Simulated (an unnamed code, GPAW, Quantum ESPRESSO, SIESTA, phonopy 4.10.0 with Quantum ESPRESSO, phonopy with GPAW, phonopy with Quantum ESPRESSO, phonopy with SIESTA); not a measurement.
# NaY (Pm-3m): phonons from several programs

How far do programs and bases agree on the phonons of NaY (Pm-3m)?

Calculated with Quantum ESPRESSO 7.5; DFT LDA, plane waves, GBRV ultrasoft pseudopotentials (first level).

The structure was built from a prototype and need not be the compound's stable phase.

## Step 1: The structure

The structure is cubic, space group Pm-3m (No. 221). Conventional cell: a = 4.051 Å, b = 4.051 Å, c = 4.051 Å, α = 90.00°, β = 90.00°, γ = 90.00°. Nearest to Na lie 8 Y at 3.51 Å. Y has 8 Na at 3.51 Å nearest. Farther neighbours are not listed.

## Step 2: A first look

A cheap run with smearing and empty bands tells whether the crystal has a gap, which sets the smearing width and the k meshes later on.

This step: DFT PBEsol, scalar-relativistic, plane waves, PAW; PAW set soft_1 (unnamed code).

Contents of input.yaml:

```yaml
crystal:
  lattice:
    - [4.05141951, 0.0, 0.0]
    - [0.0, 4.05141951, 0.0]
    - [0.0, 0.0, 4.05141951]
  atoms:
    - { symbol: Na, position: [0.0, 0.0, 0.0] }
    - { symbol: "Y", position: [0.5, 0.5, 0.5] }
kpoints:
  mp_grid: { grid: [4, 4, 4] }
hamiltonian:
  xc: pbesol
  pseudopotentials: { kind: paw, paw: { folder: soft_1 }, xc_functional: pbe }
scf:
  occupations: { method: gaussian, width: 0.1 }
output:
  forces: true
  stress: true
  eigenvalues: true
```

Command:

```
$ dft run input.yaml --threads 4 --pin off --max-ram 17408MiB --backend cpu --events-out ev --progress --plain --runs-dir out
```

Numbers of over 12 decimals in the logs are rounded to 6 here.

Log:

```text
Engine: dft, aarch64-unknown-linux-gnu
Pseudopotentials: kind: paw
Pseudopotential: Na, paw, valence charge 9, recommended cutoff 420 eV (normal), soft_1/Na.paw
Pseudopotential: Y, paw, valence charge 11, recommended cutoff 420 eV (normal), soft_1/Y.paw
Functional definition: PBEsol
  exchange = pbesol_x
  correlation = pbesol_c
Crystal: 2 atoms, lattice volume = 66.500 Å³
Basis set: ecut = 420 eV, 1309 PW (Γ), exchange–correlation on 60×60×60 points (8 copies of the dense FFT grid, shifted against one another)
Bands: 14, of which v1, the nominal top of the filled ones, is band 10 counted from 1 (9 counted from 0)
Symmetry: 48 space group operations
Space group: Pm-3m (ITA 221), of the structure as read, at distance tolerance 4.1e-5 Å
k-points: 10 of 64
Non-local potential: Na, projectors of the file, l = 0: 3, l = 1: 2, l = 2: 1
Non-local potential: Y, projectors of the file, l = 0: 3, l = 1: 2, l = 2: 2, l = 3: 1
[...]
E_ewald      = -1300.698587
  E_core_change = 0.203467  (= ΣΔE_core)
  E_smearing   = -0.019076  (= −TS)
  E_closure    = -0.000000  (closes the sum)
  Σ components = -5270.030656   (vs F -5270.030656, Δ=0.00e0)
--- Forces (eV/Å), atoms counted from 1 ---
  atom   1  Na    -0.00000000     0.00000000    -0.00000000
  atom   2  Y      0.00000000     0.00000000     0.00000000
  max |Σ_I F_I| component: 3.50e-30 eV/Å
--- Stress (GPa, compression-positive) ---
       -1.740255       0.000000      -0.000000
        0.000000      -1.740255       0.000000
       -0.000000       0.000000      -1.740255
  P = ⅓ Tr σ = -1.7403 GPa (-17.403 kbar)
--- Band table (eV; the first three rows and the last of 10) ---
  k-point 0: bands = [... 6 lower, -17.8337, -17.8337, 1.4212, 5.4386, 5.4386, 8.3146, 8.3146, 8.3146]
  k-point 1: bands = [... 6 lower, -17.8399, -17.8399, 2.0787, 5.3787, 5.6615, 7.5975, 7.5975, 8.3897]
  k-point 2: bands = [... 6 lower, -17.8469, -17.8469, 3.3550, 4.3438, 5.9246, 7.1201, 7.1201, 8.4681]
  k-point 9: bands = [... 6 lower, -17.9212, -17.9212, 5.2377, 5.2377, 5.2377, 8.4350, 8.4350, 8.4350]
[key lines of the parts left out:]
SCF converged after 7 iterations
Free energy (F): -5270.030656 eV
Fermi energy:    5.674546 eV
```

It took 1.8 s on 4 threads of Arm Neoverse V1, shared host; peak memory 0.33 GiB.

Numbers from this step:

| Item | Value |
| --- | --- |
| pressure | -1.740 GPa |
| volume per atom | 33.25 Å³ |
| gap on the k-mesh | 0 eV |

No gap opens on this mesh, so smearing is kept; the start stands at -1.7 GPa.

## Step 3: Relaxing the cell, Quantum ESPRESSO LDA

A level has its own equilibrium cell, which is sought here; levels that aren't relaxed below take the first one's cell. Plane waves with GBRV ultrasoft potentials: the basis doesn't move with the atoms and converges with the cutoff.

This step: DFT LDA, plane waves, GBRV ultrasoft pseudopotentials (Quantum ESPRESSO 7.5).

Contents of relax.py:

```python
import os
import numpy as np
from ase.io import read, write
from ase.calculators.espresso import Espresso, EspressoProfile
from ase.constraints import FixSymmetry
from ase.optimize import BFGS
from ase.filters import FrechetCellFilter

def calculator(label):
    return Espresso(profile=EspressoProfile(command='mpirun -n 4 pw.x -nk 4', pseudo_dir=os.path.abspath('pseudo')), directory=label,
                    pseudopotentials={'Na': 'Na.upf', 'Y': 'Y.upf'}, kpts=(10, 10, 10),
                    input_data=dict(ecutwfc=61.0, ecutrho=366.0, occupations='smearing', smearing='fd', degauss=0.00735, conv_thr=1e-10,
                                    mixing_beta=0.7, electron_maxstep=200, tprnfor=True, tstress=True))

atoms = read('POSCAR')
atoms.set_constraint(FixSymmetry(atoms, symprec=1e-3))
atoms.calc = calculator('relax')
opt = BFGS(FrechetCellFilter(atoms), trajectory='relax.traj')
if not opt.run(fmax=0.002, steps=80):
    raise RuntimeError('relaxation not converged')
print('cell', atoms.cell.cellpar().round(4), 'volume per atom', round(atoms.get_volume() / len(atoms), 4))
```

Contents of POSCAR:

```
Na Y 
 1.0000000000000000
     4.0514195099999997    0.0000000000000000    0.0000000000000000
     0.0000000000000000    4.0514195099999997    0.0000000000000000
     0.0000000000000000    0.0000000000000000    4.0514195099999997
 Na  Y  
   1   1
Direct
  0.0000000000000000  0.0000000000000000  0.0000000000000000
  0.5000000000000000  0.5000000000000000  0.5000000000000000
```

Command:

```
$ python relax.py
```

Log:

```text
[clock times left out]
Step          Energy          fmax
BFGS:    0    -2556.290260        0.566094
BFGS:    1    -2556.303144        0.515838
BFGS:    2    -2556.359229        0.069504
BFGS:    3    -2556.360354        0.006811
BFGS:    4    -2556.360342        0.000081
cell [ 3.8884  3.8884  3.8884 90.     90.     90.    ] volume per atom 29.3966
```

Relaxation path:

| step | energy less that of the first step (eV) | volume (Å³) |
| --- | --- | --- |
| 1 | 0.0000 | 66.50 |
| 2 | -0.0129 | 65.70 |
| 3 | -0.0690 | 58.01 |
| 4 | -0.0701 | 58.87 |
| 5 | -0.0701 | 58.79 |

| conventional cell, symmetrised | before | after | change |
| --- | --- | --- | --- |
| a (Å) | 4.051 | 3.888 | -4.0 % |
| b (Å) | 4.051 | 3.888 | -4.0 % |
| c (Å) | 4.051 | 3.888 | -4.0 % |
| volume (Å³/atom) | 33.25 | 29.40 | -11.6 % |

Final coordinates:

```cif
data_structure
_symmetry_space_group_name_H-M 'P 1'
_symmetry_Int_Tables_number 1
_cell_length_a 3.8884
_cell_length_b 3.8884
_cell_length_c 3.8884
_cell_angle_alpha 90.000
_cell_angle_beta 90.000
_cell_angle_gamma 90.000
_cell_volume 58.79
loop_
_atom_site_label
_atom_site_type_symbol
_atom_site_fract_x
_atom_site_fract_y
_atom_site_fract_z
_atom_site_occupancy
Na1 Na 0.00000 0.00000 0.00000 1
Y2 Y 0.50000 0.50000 0.50000 1
```

Worked out from the results:

* volume per atom: 29.40 Å³

The cutoff is raised for this step, since the stress converges more slowly than the forces and a low one would shrink the cell.

## Step 4: Forces on displaced supercells, Quantum ESPRESSO LDA (own cell)

Moving one atom of a 2×2×2 supercell by 0.02 Å and reading all forces gives a row of force constants; symmetry keeps the number of cells small.

Contents of forces.py:

```python
import os
import numpy as np
from ase.io import read, write
from ase.calculators.espresso import Espresso, EspressoProfile
from glob import glob

def calculator(label):
    return Espresso(profile=EspressoProfile(command='mpirun -n 4 pw.x -nk 4', pseudo_dir=os.path.abspath('pseudo')), directory=label,
                    pseudopotentials={'Na': 'Na.upf', 'Y': 'Y.upf'}, kpts=(4, 4, 4),
                    input_data=dict(ecutwfc=45.0, ecutrho=270.0, occupations='smearing', smearing='fd', degauss=0.00735, conv_thr=1e-10,
                                    mixing_beta=0.7, electron_maxstep=200, tprnfor=True, tstress=False))

forces = []
for name in sorted(glob('POSCAR-*')):
    atoms = read(name, format='vasp')
    atoms.calc = calculator(name.replace('POSCAR', 'disp'))
    forces.append(atoms.get_forces())
    print(name, 'energy', round(atoms.get_potential_energy(), 6), 'eV  largest force', round(float(abs(forces[-1]).max()), 5), 'eV/A', flush=True)
np.save('forces.npy', np.array(forces))
```

Contents of POSCAR:

```
Na Y 
 1.0000000000000000
     3.8884444000000009    0.0000000000000000    0.0000000000000000
     0.0000000000000000    3.8884444000000009    0.0000000000000000
     0.0000000000000000    0.0000000000000000    3.8884444000000009
 Na  Y  
   1   1
Direct
  0.0000000000000000  0.0000000000000000  0.0000000000000000
  0.5000000000000000  0.5000000000000000  0.5000000000000000
```

Contents of displace.py:

```python
import phonopy
from phonopy.interface.calculator import read_crystal_structure, write_supercells_with_displacements

cell, info = read_crystal_structure('POSCAR', interface_mode='vasp')
ph = phonopy.Phonopy(cell, supercell_matrix=[2, 2, 2], primitive_matrix='P')
ph.generate_displacements(distance=0.02)
write_supercells_with_displacements('vasp', ph.supercell, ph.supercells_with_displacements)
ph.save('phonopy_disp.yaml')
print(len(ph.supercells_with_displacements), 'displaced supercells of', len(ph.supercell), 'atoms')
```

Command:

```
$ python displace.py
$ python forces.py
```

Log:

```text
POSCAR-001 energy -20450.850576 eV  largest force 0.04818 eV/A
POSCAR-002 energy -20450.850448 eV  largest force 0.04918 eV/A
```

The largest force component is 0.049 eV/Å. The forces are taken at 45 Ry, well under the cutoff of the relaxation, so they carry a larger basis error.

## Step 5: Force constants by phonopy, Quantum ESPRESSO LDA (own cell)

Forces over shifts give the constants, symmetry fills in the rest, and the drift of the forces is removed so that the acoustic modes vanish at Γ. Only wavevectors that fit the supercell are exact.

Contents of phonons.py:

```python
import numpy as np
import phonopy

ph = phonopy.load('phonopy_disp.yaml', produce_fc=False, is_nac=False)
f = np.load('forces.npy')
ph.forces = f - f.mean(axis=1, keepdims=True)
ph.produce_force_constants()
ph.symmetrize_force_constants()
ph.run_mesh([2, 2, 2], is_gamma_center=True)
for q, w, x in zip(ph.mesh.qpoints, ph.mesh.weights, ph.mesh.frequencies):
    print('q', np.round(q, 4), 'weight', w, 'THz', np.round(x, 3))
ph.run_mesh([15, 15, 15], is_gamma_center=True)
ph.run_thermal_properties(temperatures=[100, 300], cutoff_frequency=0.05)
for t, F, S, C in zip(*ph.thermal_properties.thermal_properties):
    print(f'T {t:.0f} K  F {F:.3f} kJ/mol  S {S:.3f} J/K/mol  Cv {C:.3f} J/K/mol')
```

Command:

```
$ python phonons.py
```

Log:

```text
q [0. 0. 0.] weight 1 THz [0.    0.    0.    5.666 5.666 5.666]
q [-0.5  0.   0. ] weight 3 THz [2.25  2.484 2.484 4.993 4.993 5.059]
q [-0.5 -0.5  0. ] weight 3 THz [1.022 1.022 2.381 5.083 5.639 5.639]
q [-0.5 -0.5 -0.5] weight 1 THz [3.297 3.297 3.297 5.093 5.093 5.093]
T 100 K  F 2.786 kJ/mol  S 36.121 J/K/mol  Cv 37.868 J/K/mol
T 300 K  F -10.016 kJ/mol  S 84.883 J/K/mol  Cv 48.123 J/K/mol
```

Numbers from this step:

```yaml
share_of_modes_beyond_3i_cm_minus1_on_the_dense_interpolated_mesh: 0.0018
lowest_frequency_on_the_path: -10.26 cm⁻¹
highest_optical_zone_centre_mode_no_lo_to_term: 189 cm⁻¹
lowest_optical_zone_centre_mode: 189 cm⁻¹
lowest_mode_on_the_q_mesh_acoustic_ones_at_the_zone_centre_apart: 34.09 cm⁻¹
```

No LO-TO term; unit eigenvectors of the mass-weighted matrix. The modes at Γ (shares of kinetic energy by element, %):

| mode | frequency (cm⁻¹) | symmetry | Na % | Y % |
| --- | --- | --- | --- | --- |
| 1 | 0.0 | T1u | 21 | 79 |
| 2 | 0.0 | T1u | 21 | 79 |
| 3 | 0.0 | T1u | 21 | 79 |
| 4 | 189.0 | T1u | 79 | 21 |
| 5 | 189.0 | T1u | 79 | 21 |
| 6 | 189.0 | T1u | 79 | 21 |

Displacements in mode 4 (189.0 cm⁻¹), the largest set to 1:
```
Na1  0.00  0.00  1.00
Y2   0.00  0.00 -0.26
```

Frequencies (cm⁻¹) at each irreducible wavevector; negative means imaginary. Frequencies by wavevector:

| q (fractions) | star | mode 1 | mode 2 | mode 3 | mode 4 | mode 5 | mode 6 |
| --- | --- | --- | --- | --- | --- | --- | --- |
| 0 0 0 | 1 | 0 | 0 | 0 | 189 | 189 | 189 |
| -0.5 0 0 | 3 | 75.06 | 82.86 | 82.86 | 166.6 | 166.6 | 168.8 |
| -0.5 -0.5 0 | 3 | 34.09 | 34.09 | 79.41 | 169.5 | 188.1 | 188.1 |
| -0.5 -0.5 -0.5 | 1 | 110 | 110 | 110 | 169.9 | 169.9 | 169.9 |

Phonopy, no LO-TO term. Phonon branches along the path, in cm⁻¹:

| point | branch 1 | branch 2 | branch 3 | branch 4 | branch 5 | branch 6 |
| --- | --- | --- | --- | --- | --- | --- |
| Γ | 0 | 0 | 0 | 189 | 189 | 189 |
| halfway | 50 | 54 | 54 | 180 | 180 | 180 |
| X | 75 | 83 | 83 | 167 | 167 | 169 |
| halfway | 56 | 60 | 81 | 168 | 178 | 180 |
| M | 34 | 34 | 79 | 170 | 188 | 188 |
| halfway | 7 | 68 | 83 | 169 | 174 | 188 |
| Γ | 0 | 0 | 0 | 189 | 189 | 189 |
| halfway | 60 | 60 | 82 | 171 | 180 | 180 |
| R | 110 | 110 | 110 | 170 | 170 | 170 |
| halfway | 67 | 67 | 90 | 169 | 180 | 180 |
| X | 75 | 83 | 83 | 167 | 167 | 169 |
| jump to R | 110 | 110 | 110 | 170 | 170 | 170 |
| halfway | 77 | 77 | 96 | 170 | 181 | 181 |
| M | 34 | 34 | 79 | 170 | 188 | 188 |

The phonon branches as a text plot (rows in cm⁻¹):

```
    185 |***        ********************                     ****
    177 |   ***    *      ** ***     *  ******  *******    **
    168 |     ****************        ***   *********************
    160 |
    152 |
    143 |
    135 |
    127 |
    118 |
    110 |                                     ***         **
    102 |                                   *** ***        **
     94 |                                  ***   * **        *
     85 |      *****                   ** **      *  *****  * **
     77 |     ***** **********        *  **        *   ***   *  *
     69 |     *  ***          *      *   *          ****
     60 |    *     *      *  *          *            **       *
     52 |   *       **   *    **    *  *
     44 |            *                                         *
     35 |  *          ***      **     *                         *
     27 |                **     *  * *
     19 | *                **    *  *
     10 |*                       * *
      2 |                         *
     -6 |                    *****
         Γ      X      M          Γ            R        X|R     M
```

Phonopy on the run's constants, 15x15x15 mesh, Gaussian sigma 2.0 cm-1. Table of phonon density of states by wavenumber; read off at these points; values in 1/cm⁻¹/cell:

| wavenumber (cm⁻¹) | Na | Y |
| --- | --- | --- |
| -15 | 1.0e-5 | 4.0e-5 |
| -10 | 2.7e-4 | 0.00111 |
| -5 | 1.6e-4 | 6.3e-4 |
| 0 | 3.9e-5 | 1.5e-4 |
| 5 | 1.6e-5 | 5.6e-5 |
| 10 | 8.4e-4 | 0.00347 |
| 15 | 0.00161 | 0.00663 |
| 20 | 0.00131 | 0.00562 |
| 25 | 0.00133 | 0.00587 |
| 30 | 0.00333 | 0.0150 |
| 35 | 0.00333 | 0.0154 |
| 40 | 0.00402 | 0.0197 |
| 45 | 0.00442 | 0.0229 |
| 50 | 0.00447 | 0.0245 |
| 55 | 0.00486 | 0.0295 |
| 60 | 0.00482 | 0.0327 |
| 65 | 0.00549 | 0.0409 |
| 70 | 0.00485 | 0.0482 |
| 75 | 0.00484 | 0.0616 |
| 80 | 0.00348 | 0.106 |
| 85 | 0.00119 | 0.0521 |
| 90 | 9.9e-4 | 0.0228 |
| 95 | 4.0e-4 | 0.0126 |
| 100 | 2.7e-4 | 0.00933 |
| 105 | 8.9e-5 | 0.00533 |
| 110 | 1.0e-5 | 0.00141 |
| 115 | 0 | 1.0e-5 |
| 120 | 0 | 0 |
| 125 | 0 | 0 |
| 130 | 0 | 0 |
| 135 | 0 | 0 |
| 140 | 0 | 0 |
| 145 | 0 | 0 |
| 150 | 0 | 0 |
| 155 | 0 | 0 |
| 160 | 4.6e-5 | 0 |
| 165 | 0.0242 | 1.8e-4 |
| 170 | 0.179 | 0.00388 |
| 175 | 0.105 | 0.00954 |
| 180 | 0.118 | 0.0182 |
| 185 | 0.0990 | 0.0203 |
| 190 | 0.0172 | 0.00397 |
| 195 | 4.3e-5 | 8.6e-6 |
| 200 | 0 | 0 |

The thermal lines of the log leave the imaginary modes out and are not taken as results.

The lowest mode on the 2×2×2 mesh, acoustic ones at Γ apart, lies at 34 cm⁻¹. Between the solved points the interpolation dips to 10i cm⁻¹, which a larger supercell would have to confirm.

## Step 6: Relaxing the cell, GPAW LDA

A level has its own equilibrium cell, which is sought here; levels that aren't relaxed below take the first one's cell. Plane waves don't move with the atoms and converge with the cutoff; the PAW setups add fixed atomic parts.

This step: DFT LDA, scalar-relativistic, plane waves, GPAW PAW setups (GPAW 26.7.0).

Contents of relax.py:

```python
import os
import numpy as np
from ase.io import read, write
from gpaw import GPAW, PW, FermiDirac
from ase.constraints import FixSymmetry
from ase.optimize import BFGS
from ase.filters import FrechetCellFilter

def calculator(label):
    return GPAW(mode=PW(850), xc='LDA', kpts={'size': (12, 12, 12), 'gamma': True}, occupations=FermiDirac(0.1),
                convergence={'forces': 1e-4, 'density': 1e-7}, maxiter=200, txt=label + '.txt')

atoms = read('POSCAR')
atoms.set_constraint(FixSymmetry(atoms, symprec=1e-3))
atoms.calc = calculator('relax')
opt = BFGS(FrechetCellFilter(atoms), trajectory='relax.traj')
if not opt.run(fmax=0.002, steps=80):
    raise RuntimeError('relaxation not converged')
print('cell', atoms.cell.cellpar().round(4), 'volume per atom', round(atoms.get_volume() / len(atoms), 4))
```

POSCAR is that of step 4.

Command:

```
$ mpirun -n 4 gpaw python relax.py
```

Log:

```text
[clock times left out]
Step          Energy          fmax
BFGS:    0       -5.879802        0.010832
BFGS:    1       -5.879807        0.009649
BFGS:    2       -5.879825        0.000013
cell [ 3.8912  3.8912  3.8912 90.     90.     90.    ] volume per atom 29.4592
cell [ 3.8912  3.8912  3.8912 90.     90.     90.    ] volume per atom 29.4592
cell [ 3.8912  3.8912  3.8912 90.     90.     90.    ] volume per atom 29.4592
cell [ 3.8912  3.8912  3.8912 90.     90.     90.    ] volume per atom 29.4592
```

Little changed from the start: no atom moved by 0.005 Å and no cell edge by 0.1 %.

Numbers from this step:

```
volume per atom : 29.46 Å³
```

Its volume is 0.2 % above that of the first level. The cutoff is raised for this step, since the stress converges more slowly than the forces and a low one would shrink the cell.

## Step 7: Forces on displaced supercells, GPAW LDA (own cell)

Contents of forces.py:

```python
import os
import numpy as np
from ase.io import read, write
from gpaw import GPAW, PW, FermiDirac
from glob import glob
from ase.parallel import parprint, world

def calculator(label):
    return GPAW(mode=PW(650), xc='LDA', kpts={'size': (5, 5, 5), 'gamma': True}, occupations=FermiDirac(0.1),
                convergence={'forces': 1e-4, 'density': 1e-7}, maxiter=200, txt=label + '.txt')

forces = []
for name in sorted(glob('POSCAR-*')):
    atoms = read(name, format='vasp')
    atoms.calc = calculator(name.replace('POSCAR', 'disp'))
    forces.append(atoms.get_forces())
    parprint(name, 'energy', round(atoms.get_potential_energy(), 6), 'eV  largest force', round(float(abs(forces[-1]).max()), 5), 'eV/A', flush=True)
if world.rank == 0:
    np.save('forces.npy', np.array(forces))
```

Contents of POSCAR:

```
Na Y 
 1.0000000000000000
     3.8911997999999977    0.0000000000000000    0.0000000000000000
     0.0000000000000000    3.8911997999999977    0.0000000000000000
     0.0000000000000000    0.0000000000000000    3.8911997999999977
 Na  Y  
   1   1
Direct
  0.0000000000000000  0.0000000000000000  0.0000000000000000
  0.5000000000000000  0.5000000000000000  0.5000000000000000
```

displace.py is that of step 4.

Command:

```
$ python displace.py
$ mpirun -n 4 gpaw python forces.py
```

Log:

```text
POSCAR-001 energy -46.663362 eV  largest force 0.04796 eV/A
POSCAR-002 energy -46.663348 eV  largest force 0.04905 eV/A
```

Numbers from this step:

| Quantity | Value |
| --- | --- |
| net force left over, by displaced cell | 0, 0 eV/Å |

The largest force component is 0.049 eV/Å. The forces are taken at 650 eV, well under the cutoff of the relaxation, so they carry a larger basis error.

(Part 1 of 2 ends here.)

[Host names and launcher messages were left out of these logs when they were recorded.]

[Logs are printed without paths, hosts, clocks, repeated set-up lines and the standing remarks that a program may print on its own settings, such as how far it seeks lower states.]

[Hosts, paths, dates, database ids (printed as entryN), source tags and the programs' standing remarks are cut or masked in the printed files.]
